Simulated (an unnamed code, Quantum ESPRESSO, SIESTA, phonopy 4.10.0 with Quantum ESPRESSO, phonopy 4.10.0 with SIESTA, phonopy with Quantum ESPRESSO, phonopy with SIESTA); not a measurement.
## SrTi (Pm-3m): what a setting does to phonons from forces

Which setting is enough for the force constants of SrTi (Pm-3m)?

Program: Quantum ESPRESSO 7.5. Level of theory: DFT LDA, scalar-relativistic, plane waves, JTH PAW pseudopotentials (first level). Results are calculated unless marked as measured.

The structure was built from a prototype and need not be the compound's stable phase.

## 1. The structure

The structure is cubic, space group Pm-3m (No. 221). Conventional cell: a = 4.099 Å, b = 4.099 Å, c = 4.099 Å, α = 90.00°, β = 90.00°, γ = 90.00°. Nearest to Sr lie 8 Ti at 3.55 Å. Nearest to Ti lie 8 Sr at 3.55 Å. Farther neighbours are not listed.

## 2. A first look

A cheap run with smearing and empty bands tells whether the crystal has a gap, which sets the smearing width and the k meshes later on.

This step: DFT LDA, scalar-relativistic, plane waves, PAW; PAW set soft_1 (unnamed code).

input.yaml

```yaml
crystal:
  lattice:
    - [4.09908764, 0.0, 0.0]
    - [0.0, 4.09908764, 0.0]
    - [0.0, 0.0, 4.09908764]
  atoms:
    - { symbol: Sr, position: [0.0, 0.0, 0.0] }
    - { symbol: Ti, position: [0.5, 0.5, 0.5] }
kpoints:
  mp_grid: { grid: [4, 4, 4] }
hamiltonian:
  xc: lda
  pseudopotentials: { kind: paw, paw: { folder: soft_1 }, xc_functional: pbe }
scf:
  occupations: { method: gaussian, width: 0.1 }
output:
  forces: true
  stress: true
  eigenvalues: true
```

Launch:

```bash
> dft run input.yaml --threads 4 --pin off --max-ram 9216MiB --backend cpu --events-out ev --progress --plain --runs-dir out
```

Numbers of over 12 decimals in the logs are rounded to 6 here.

What it wrote:

```text
Engine: dft, aarch64-unknown-linux-gnu
Pseudopotentials: kind: paw
Pseudopotential: Sr, paw, valence charge 10, recommended cutoff 420 eV (normal), soft_1/Sr.paw
Pseudopotential: Ti, paw, valence charge 12, recommended cutoff 420 eV (normal), soft_1/Ti.paw
Functional definition: SPW92
  exchange = slater_x
  correlation = pw_c
Crystal: 2 atoms, lattice volume = 68.875 Å³
Basis set: ecut = 420 eV, 1357 PW (Γ)
Bands: 15, of which v1, the nominal top of the filled ones, is band 11 counted from 1 (10 counted from 0)
Symmetry: 48 space group operations
Space group: Pm-3m (ITA 221), of the structure as read, at distance tolerance 4.1e-5 Å
k-points: 10 of 64
Non-local potential: Sr, projectors of the file, l = 0: 3, l = 1: 2, l = 2: 2
Non-local potential: Ti, projectors of the file, l = 0: 3, l = 1: 2, l = 2: 3, l = 3: 1
PAW form: soft (Blöchl's): semilocal exchange-correlation on the pseudo side does not see the compensation charge
[...]
E_ewald      = -1554.041605
  E_core_change = 0.620086  (= ΣΔE_core)
  E_smearing   = -0.046405  (= −TS)
  E_closure    = -0.000000  (closes the sum)
  Σ components = -5892.266398   (vs F -5892.266398, Δ=0.00e0)
--- Forces (eV/Å), atoms counted from 1 ---
  atom   1  Sr    -0.00000000     0.00000000     0.00000000
  atom   2  Ti     0.00000000    -0.00000000    -0.00000000
  max |Σ_I F_I| component: 5.79e-29 eV/Å
--- Stress (GPa, compression-positive) ---
       -5.645429       0.000000       0.000000
        0.000000      -5.645429       0.000000
        0.000000       0.000000      -5.645429
  P = ⅓ Tr σ = -5.6454 GPa (-56.454 kbar)
--- Band table (eV; the first three rows and the last of 10) ---
  k-point 0: bands = [... 7 lower, -10.3324, 2.6075, 6.0584, 6.0584, 7.4723, 7.4723, 7.4723, 9.8384]
  k-point 1: bands = [... 7 lower, -10.3253, 3.3110, 6.1587, 6.3437, 7.3793, 7.3793, 7.5516, 9.0058]
  k-point 2: bands = [... 7 lower, -10.3182, 4.9523, 5.1360, 6.7393, 7.2967, 7.2967, 7.6356, 8.1052]
  k-point 9: bands = [... 7 lower, -10.4724, 6.7213, 6.7213, 6.7213, 6.9792, 6.9792, 6.9792, 8.0148]
[key lines of the parts left out:]
SCF converged after 8 iterations
Free energy (F): -5892.266398 eV
Fermi energy:    6.834311 eV
```

Run time: 0.46 s. Hardware: 4 threads of Arm Neoverse V1, shared host; peak memory 0.3 GiB; 1.2 s of CPU time.

Worked out from the results:

* pressure: -5.645 GPa
* volume per atom: 34.44 Å³
* gap on the k-mesh: 0 eV

No gap opens on this mesh, so smearing is kept; the start stands at -5.6 GPa.

## 3. The level's own cell, Quantum ESPRESSO LDA

A level has its own equilibrium cell, which is sought here; levels that aren't relaxed below take the first one's cell. Plane waves with JTH PAW potentials: the basis doesn't move with the atoms and converges with the cutoff.

This step: DFT LDA, scalar-relativistic, plane waves, JTH PAW pseudopotentials (Quantum ESPRESSO 7.5).

relax.py

```python
import os
import numpy as np
from ase.io import read, write
from ase.calculators.espresso import Espresso, EspressoProfile
from ase.constraints import FixSymmetry
from ase.optimize import BFGS
from ase.filters import FrechetCellFilter

def calculator(label):
    return Espresso(profile=EspressoProfile(command='mpirun -n 4 pw.x -nk 4', pseudo_dir=os.path.abspath('pseudo')), directory=label,
                    pseudopotentials={'Sr': 'Sr.upf', 'Ti': 'Ti.upf'}, kpts=(10, 10, 10),
                    input_data=dict(ecutwfc=54.0, ecutrho=270.0, occupations='smearing', smearing='fd', degauss=0.00735, conv_thr=1e-10,
                                    mixing_beta=0.7, electron_maxstep=200, tprnfor=True, tstress=True, disk_io='none'))

atoms = read('POSCAR')
atoms.set_constraint(FixSymmetry(atoms, symprec=1e-3))
atoms.calc = calculator('relax')
opt = BFGS(FrechetCellFilter(atoms), trajectory='relax.traj')
if not opt.run(fmax=0.002, steps=80):
    raise RuntimeError('relaxation not converged')
print('cell', atoms.cell.cellpar().round(4), 'volume per atom', round(atoms.get_volume() / len(atoms), 4))
```

POSCAR

```
Sr Ti
 1.0000000000000000
     4.0990876399999996    0.0000000000000000    0.0000000000000000
     0.0000000000000000    4.0990876399999996    0.0000000000000000
     0.0000000000000000    0.0000000000000000    4.0990876399999996
 Sr  Ti 
   1   1
Direct
  0.0000000000000000  0.0000000000000000  0.0000000000000000
  0.5000000000000000  0.5000000000000000  0.5000000000000000
```

Launch:

```bash
> python relax.py
```

What it wrote:

```text
[clock times left out]
Step          Energy          fmax
BFGS:    0    -5886.163488        1.152514
BFGS:    1    -5886.217781        1.056411
BFGS:    2    -5886.459801        0.227754
BFGS:    3    -5886.469551        0.032347
BFGS:    4    -5886.469692        0.000245
cell [ 3.7663  3.7663  3.7663 90.     90.     90.    ] volume per atom 26.7125
```

Step by step:

| step | energy less that of the first step (eV) | volume (Å³) |
| --- | --- | --- |
| 1 | 0.0000 | 68.88 |
| 2 | -0.0543 | 67.19 |
| 3 | -0.2963 | 51.22 |
| 4 | -0.3061 | 53.75 |
| 5 | -0.3062 | 53.42 |

| conventional cell, symmetrised | before | after | change |
| --- | --- | --- | --- |
| a (Å) | 4.099 | 3.766 | -8.1 % |
| b (Å) | 4.099 | 3.766 | -8.1 % |
| c (Å) | 4.099 | 3.766 | -8.1 % |
| volume (Å³/atom) | 34.44 | 26.71 | -22.4 % |

Final coordinates:

```cif
data_structure
_symmetry_space_group_name_H-M 'P 1'
_symmetry_Int_Tables_number 1
_cell_length_a 3.7663
_cell_length_b 3.7663
_cell_length_c 3.7663
_cell_angle_alpha 90.000
_cell_angle_beta 90.000
_cell_angle_gamma 90.000
_cell_volume 53.42
loop_
_atom_site_label
_atom_site_type_symbol
_atom_site_fract_x
_atom_site_fract_y
_atom_site_fract_z
_atom_site_occupancy
Sr1 Sr 0.00000 0.00000 0.00000 1
Ti2 Ti 0.50000 0.50000 0.50000 1
```

Numbers from this step:

```yaml
volume_per_atom: 26.71 Å³
```

The cutoff is raised for this step, since the stress converges more slowly than the forces and a low one would shrink the cell.

## 4. Displaced cells, Quantum ESPRESSO LDA (own cell)

At the zone centre all cells move alike, so single atoms of the unit cell are moved, by 0.02 Å along the few directions that symmetry leaves unlike. A plane-wave run of another program serves as the yardstick of the series.

forces.py

```python
import os
import numpy as np
from ase.io import read, write
from ase.calculators.espresso import Espresso, EspressoProfile
from glob import glob

def calculator(label):
    return Espresso(profile=EspressoProfile(command='mpirun -n 4 pw.x -nk 4', pseudo_dir=os.path.abspath('pseudo')), directory=label,
                    pseudopotentials={'Sr': 'Sr.upf', 'Ti': 'Ti.upf'}, kpts=(10, 10, 10),
                    input_data=dict(ecutwfc=40.0, ecutrho=200.0, occupations='smearing', smearing='fd', degauss=0.00735, conv_thr=1e-10,
                                    mixing_beta=0.7, electron_maxstep=200, tprnfor=True, tstress=False, disk_io='none'))

forces = []
for name in sorted(glob('POSCAR-*')):
    atoms = read(name, format='vasp')
    atoms.calc = calculator(name.replace('POSCAR', 'disp'))
    forces.append(atoms.get_forces())
    print(name, 'energy', round(atoms.get_potential_energy(), 6), 'eV  largest force', round(float(abs(forces[-1]).max()), 5), 'eV/A', flush=True)
np.save('forces.npy', np.array(forces))
```

POSCAR

```
Sr Ti
 1.0000000000000000
     3.7662991999999993    0.0000000000000000    0.0000000000000000
     0.0000000000000000    3.7662991999999993    0.0000000000000000
     0.0000000000000000    0.0000000000000000    3.7662991999999993
 Sr  Ti 
   1   1
Direct
  0.0000000000000000  0.0000000000000000  0.0000000000000000
  0.5000000000000000  0.5000000000000000  0.5000000000000000
```

displace.py

```python
import phonopy
from phonopy.interface.calculator import read_crystal_structure, write_supercells_with_displacements

cell, info = read_crystal_structure('POSCAR', interface_mode='vasp')
ph = phonopy.Phonopy(cell, supercell_matrix=[1, 1, 1], primitive_matrix='P')
ph.generate_displacements(distance=0.02)
write_supercells_with_displacements('vasp', ph.supercell, ph.supercells_with_displacements)
ph.save('phonopy_disp.yaml')
print(len(ph.supercells_with_displacements), 'displaced supercells of', len(ph.supercell), 'atoms')
```

Launch:

```bash
> python displace.py
> python forces.py
```

What it wrote:

```text
POSCAR-001 energy -5886.465435 eV  largest force 0.06667 eV/A
POSCAR-002 energy -5886.465435 eV  largest force 0.0667 eV/A
```

The largest force component is 0.067 eV/Å. The forces are taken at 40 Ry, well under the cutoff of the relaxation, so they carry a larger basis error.

## 5. From forces to phonons, Quantum ESPRESSO LDA (own cell)

Forces over shifts give the constants, symmetry fills in the rest, and the drift of the forces is removed so that the acoustic modes vanish at Γ.

phonons.py

```python
import numpy as np
import phonopy

ph = phonopy.load('phonopy_disp.yaml', produce_fc=False, is_nac=False)
f = np.load('forces.npy')
ph.forces = f - f.mean(axis=1, keepdims=True)
ph.produce_force_constants()
ph.symmetrize_force_constants()
ph.run_qpoints([[0, 0, 0]])
print('THz', np.round(ph.qpoints.frequencies[0], 3))
ph.set_irreps([0, 0, 0], degeneracy_tolerance=0.05)
ph.show_irreps()
```

Launch:

```bash
> python phonons.py
```

What it wrote:

```text
THz [0.    0.    0.    5.131 5.131 5.131]

-------------------------------
  Irreducible representations
-------------------------------
q-point: [0. 0. 0.]
Point group: m-3m
Point group at q-point: m-3m

Original rotation matrices:

     1         2         3         4         5         6
 --------  --------  --------  --------  --------  --------
  1  0  0  -1  0  0   0 -1  0   0  1  0  -1  0  0   1  0  0
  0  1  0   0 -1  0   1  0  0  -1  0  0   0 -1  0   0  1  0
  0  0  1   0  0 -1   0  0  1   0  0 -1   0  0  1   0  0 -1

     7         8         9        10        11        12
 --------  --------  --------  --------  --------  --------
  0  1  0   0 -1  0   1  0  0  -1  0  0   0 -1  0   0  1  0
 -1  0  0   1  0  0   0 -1  0   0  1  0  -1  0  0   1  0  0
  0  0  1   0  0 -1   0  0 -1   0  0  1   0  0 -1   0  0  1

    13        14        15        16        17        18
 --------  --------  --------  --------  --------  --------
 -1  0  0   1  0  0   0  1  0   0 -1  0   0  0  1   0  0 -1
  0  1  0   0 -1  0   1  0  0  -1  0  0   1  0  0  -1  0  0
  0  0 -1   0  0  1   0  0 -1   0  0  1   0  1  0   0 -1  0

    19        20        21        22        23        24
 --------  --------  --------  --------  --------  --------
  0  0  1   0  0 -1   0  0  1   0  0 -1   0  0  1   0  0 -1
  0 -1  0   0  1  0  -1  0  0   1  0  0   0  1  0   0 -1  0
  1  0  0  -1  0  0   0 -1  0   0  1  0  -1  0  0   1  0  0

    25        26        27        28        29        30
 --------  --------  --------  --------  --------  --------
  0  0 -1   0  0  1   0  0 -1   0  0  1   0  0 -1   0  0  1
  1  0  0  -1  0  0   0 -1  0   0  1  0  -1  0  0   1  0  0
  0 -1  0   0  1  0  -1  0  0   1  0  0   0  1  0   0 -1  0

    31        32        33        34        35        36
 --------  --------  --------  --------  --------  --------
  0  0 -1   0  0  1   0  1  0   0 -1  0   1  0  0  -1  0  0
[...]
37        38        39        40        41        42
 --------  --------  --------  --------  --------  --------
[...]
43        44        45        46        47        48
 --------  --------  --------  --------  --------  --------
[...]
Transformation matrix:

 1.000  0.000  0.000
 0.000  1.000  0.000
 0.000  0.000  1.000

Rotation matrices after transformation matrix:

     E         i        C4        S4       C4^2       sgh
 --------  --------  --------  --------  --------  --------
[...]
C4        S4       C4^2       sgh       C2        sgd
 --------  --------  --------  --------  --------  --------
[...]
C4^2       sgh       C2        sgd       C3        S6
 --------  --------  --------  --------  --------  --------
[...]
C2        sgd       C3        S6        C4        S4
 --------  --------  --------  --------  --------  --------
[...]
C3        S6        C2        sgd       C3        S6
 --------  --------  --------  --------  --------  --------
[...]
C4        S4        C3        S6        C4        S4
 --------  --------  --------  --------  --------  --------
[...]
0  1  0   0 -1  0   0  0  1   0  0 -1   0  0  1   0  0 -1
  1  0  0  -1  0  0   1  0  0  -1  0  0   0 -1  0   0  1  0

    C3        S6        C2        sgd       C3        S6
 --------  --------  --------  --------  --------  --------
  0 -1  0   0  1  0  -1  0  0   1  0  0   0 -1  0   0  1  0
  0  0  1   0  0 -1   0  0  1   0  0 -1   0  0 -1   0  0  1
 -1  0  0   1  0  0   0  1  0   0 -1  0   1  0  0  -1  0  0

    C2        sgd       C3        S6        C4        S4
 --------  --------  --------  --------  --------  --------
 -1  0  0   1  0  0   0  1  0   0 -1  0   1  0  0  -1  0  0
  0  0 -1   0  0  1   0  0 -1   0  0  1   0  0 -1   0  0  1
  0 -1  0   0  1  0  -1  0  0   1  0  0   0  1  0   0 -1  0

Character table:

  1 (  -0.000): T1u
    ( 3,   0.0) ( 3, 180.0) ( 1,   0.0) ( 1, 180.0) ( 1, 180.0) ( 1,   0.0)
    ( 1,   0.0) ( 1, 180.0) ( 1, 180.0) ( 1,   0.0) ( 1, 180.0) ( 1,   0.0)
    ( 1, 180.0) ( 1,   0.0) ( 1, 180.0) ( 1,   0.0) ( 0,   0.0) ( 0,   0.0)
    ( 1, 180.0) ( 1,   0.0) ( 0,   0.0) ( 0,   0.0) ( 1,   0.0) ( 1, 180.0)
    ( 0,   0.0) ( 0,   0.0) ( 1, 180.0) ( 1,   0.0) ( 0,   0.0) ( 0,   0.0)
    ( 1,   0.0) ( 1, 180.0) ( 0,   0.0) ( 0,   0.0) ( 1,   0.0) ( 1, 180.0)
    ( 0,   0.0) ( 0,   0.0) ( 1, 180.0) ( 1,   0.0) ( 0,   0.0) ( 0,   0.0)
    ( 1, 180.0) ( 1,   0.0) ( 0,   0.0) ( 0,   0.0) ( 1,   0.0) ( 1, 180.0)

  4 (   5.131): T1u
    ( 3,   0.0) ( 3, 180.0) ( 1,   0.0) ( 1, 180.0) ( 1, 180.0) ( 1,   0.0)
    ( 1,   0.0) ( 1, 180.0) ( 1, 180.0) ( 1,   0.0) ( 1, 180.0) ( 1,   0.0)
    ( 1, 180.0) ( 1,   0.0) ( 1, 180.0) ( 1,   0.0) ( 0,   0.0) ( 0,   0.0)
    ( 1, 180.0) ( 1,   0.0) ( 0,   0.0) ( 0,   0.0) ( 1,   0.0) ( 1, 180.0)
    ( 0,   0.0) ( 0,   0.0) ( 1, 180.0) ( 1,   0.0) ( 0,   0.0) ( 0,   0.0)
    ( 1,   0.0) ( 1, 180.0) ( 0,   0.0) ( 0,   0.0) ( 1,   0.0) ( 1, 180.0)
    ( 0,   0.0) ( 0,   0.0) ( 1, 180.0) ( 1,   0.0) ( 0,   0.0) ( 0,   0.0)
    ( 1, 180.0) ( 1,   0.0) ( 0,   0.0) ( 0,   0.0) ( 1,   0.0) ( 1, 180.0)
```

Worked out from the results:

| Property | Result |
| --- | --- |
| highest optical zone-centre mode (no LO-TO term) | 171.1 cm⁻¹ |
| lowest optical zone-centre mode | 171.1 cm⁻¹ |

No LO-TO term; unit eigenvectors of the mass-weighted matrix. Modes at Γ, with each element's share of the kinetic energy:

| mode | frequency (cm⁻¹) | symmetry | Sr % | Ti % |
| --- | --- | --- | --- | --- |
| 1 | 0.0 | T1u | 65 | 35 |
| 2 | 0.0 | T1u | 65 | 35 |
| 3 | 0.0 | T1u | 65 | 35 |
| 4 | 171.1 | T1u | 35 | 65 |
| 5 | 171.1 | T1u | 35 | 65 |
| 6 | 171.1 | T1u | 35 | 65 |

Displacements in mode 4 (171.1 cm⁻¹), the largest set to 1:
```
Sr1  0.00  0.00 -0.55
Ti2  0.00  0.00  1.00
```

The lowest optical mode at Γ lies at 171 cm⁻¹.

## 6. Displaced cells, basis TZP

Each added shell lets the density follow the moving atom better, at a higher cost. Strictly confined atomic orbitals (TZP) keep the basis small; forces then carry an error of the basis and a ripple from the real-space grid.

This step: DFT LDA, numerical atomic orbitals (TZP), PseudoDojo norm-conserving pseudopotentials converted to PSML (SIESTA 5.4.2).

forces.py

```python
import os
import numpy as np
from ase.io import read, write
from ase.units import Rydberg
from ase.calculators.siesta import Siesta
from ase.calculators.siesta.parameters import Species
from glob import glob

def calculator(label):
    return Siesta(label='siesta', directory=label, command='mpirun -n 4 siesta < PREFIX.fdf > PREFIX.out', xc='PW92', basis_set='TZP',
                  energy_shift=0.005 * Rydberg, mesh_cutoff=800 * Rydberg, spin='non-polarized', pseudo_path=os.path.abspath('pseudo'), symlink_pseudos=True,
                  species=[Species(symbol=e, basis_set='TZP', pseudopotential=e + '.psml') for e in ['Sr', 'Ti']],
                  fdf_arguments={'kgrid.MonkhorstPack': ['12 0 0 0.0', '0 12 0 0.0', '0 0 12 0.0'], 'SCF.DM.Tolerance': 1e-6, 'MaxSCFIterations': 200, 'SCF.MustConverge': True,
                                 'ElectronicTemperature': '0.1 eV', 'SCF.Mixer.Weight': 0.2, 'SCF.Mixer.History': 8, 'Diag.ParallelOverK': True,
                                 'Grid.CellSampling': ['0.5 0.5 0.0', '0.5 0.0 0.5', '0.0 0.5 0.5']})

forces = []
for name in sorted(glob('POSCAR-*')):
    atoms = read(name, format='vasp')
    atoms.calc = calculator(name.replace('POSCAR', 'disp'))
    forces.append(atoms.get_forces())
    print(name, 'energy', round(atoms.get_potential_energy(), 6), 'eV  largest force', round(float(abs(forces[-1]).max()), 5), 'eV/A', flush=True)
np.save('forces.npy', np.array(forces))
```

POSCAR is that of step 4.

displace.py is that of step 4.

Launch:

```bash
> python displace.py
> python forces.py
```

What it wrote:

```text
POSCAR-001 energy -2542.561271 eV  largest force 0.111 eV/A
POSCAR-002 energy -2542.561275 eV  largest force 0.11125 eV/A
```

The largest force component is 0.11 eV/Å.

## 7. From forces to phonons, basis TZP

phonons.py is that of step 5.

Launch:

```bash
> python phonons.py
```

What it wrote:

```text
THz [-0.     0.     0.     6.619  6.619  6.619]

-------------------------------
  Irreducible representations
-------------------------------
q-point: [0. 0. 0.]
Point group: m-3m
Point group at q-point: m-3m

Original rotation matrices:

     1         2         3         4         5         6
 --------  --------  --------  --------  --------  --------
  1  0  0  -1  0  0   0 -1  0   0  1  0  -1  0  0   1  0  0
  0  1  0   0 -1  0   1  0  0  -1  0  0   0 -1  0   0  1  0
  0  0  1   0  0 -1   0  0  1   0  0 -1   0  0  1   0  0 -1

     7         8         9        10        11        12
 --------  --------  --------  --------  --------  --------
[...]
13        14        15        16        17        18
 --------  --------  --------  --------  --------  --------
[...]
37        38        39        40        41        42
[...]
43        44        45        46        47        48
[...]
Transformation matrix:

 1.000  0.000  0.000
 0.000  1.000  0.000
 0.000  0.000  1.000

[...]
C4        S4       C4^2       sgh       C2        sgd
[...]
C4^2       sgh       C2        sgd       C3        S6
[...]
C2        sgd       C3        S6        C4        S4
[...]
C3        S6        C2        sgd       C3        S6
[...]
C4        S4        C3        S6        C4        S4
[...]
C3        S6        C2        sgd       C3        S6
 --------  --------  --------  --------  --------  --------
[...]
C2        sgd       C3        S6        C4        S4
 --------  --------  --------  --------  --------  --------
[...]
0  0 -1   0  0  1   0  0 -1   0  0  1   0  0 -1   0  0  1
  0 -1  0   0  1  0  -1  0  0   1  0  0   0  1  0   0 -1  0

Character table:

  1 (  -0.000): T1u
    ( 3,   0.0) ( 3, 180.0) ( 1,   0.0) ( 1, 180.0) ( 1, 180.0) ( 1,   0.0)
    ( 1,   0.0) ( 1, 180.0) ( 1, 180.0) ( 1,   0.0) ( 1, 180.0) ( 1,   0.0)
    ( 1, 180.0) ( 1,   0.0) ( 1, 180.0) ( 1,   0.0) ( 0,   0.0) ( 0,   0.0)
[...]
4 (   6.619): T1u
[...]
( 0,   0.0) ( 0,   0.0) ( 1, 180.0) ( 1,   0.0) ( 0,   0.0) ( 0,   0.0)
    ( 1, 180.0) ( 1,   0.0) ( 0,   0.0) ( 0,   0.0) ( 1,   0.0) ( 1, 180.0)
```

The highest optical mode goes from 171 cm⁻¹ in the first run to 221 cm⁻¹ in the same cell.

## 8. Side by side: Quantum ESPRESSO LDA JTH PAW 40 (own cell) and SIESTA LDA TZP

Both runs label their modes, so like is set beside like.

Numbers from this step:

- root-mean-square difference: 49.65 cm⁻¹
- largest difference: 49.65 cm⁻¹

Optical modes, paired by symmetry label. Frequencies side by side, by row:

| q (reciprocal lattice) | mode | Quantum ESPRESSO LDA JTH PAW 40 (own cell) (cm⁻¹) | SIESTA LDA TZP (cm⁻¹) |
| --- | --- | --- | --- |
| 0 0 0 | 4 | 171.1 | 220.8 |
| 0 0 0 | 5 | 171.1 | 220.8 |
| 0 0 0 | 6 | 171.1 | 220.8 |

The largest difference on the solved modes is 49.6 cm⁻¹, 29 % of the first level's highest frequency, on a mode that goes from 171 to 221 cm⁻¹.

(Continued in part 2 of 3.)

[Host names and launcher messages were left out of these logs when they were recorded.]

[Logs are printed without paths, hosts, clocks, repeated set-up lines and the standing remarks that a program may print on its own settings, such as how far it seeks lower states.]

[Hosts, paths, dates, database ids (printed as entryN), source tags and the programs' standing remarks are cut or masked in the printed files.]
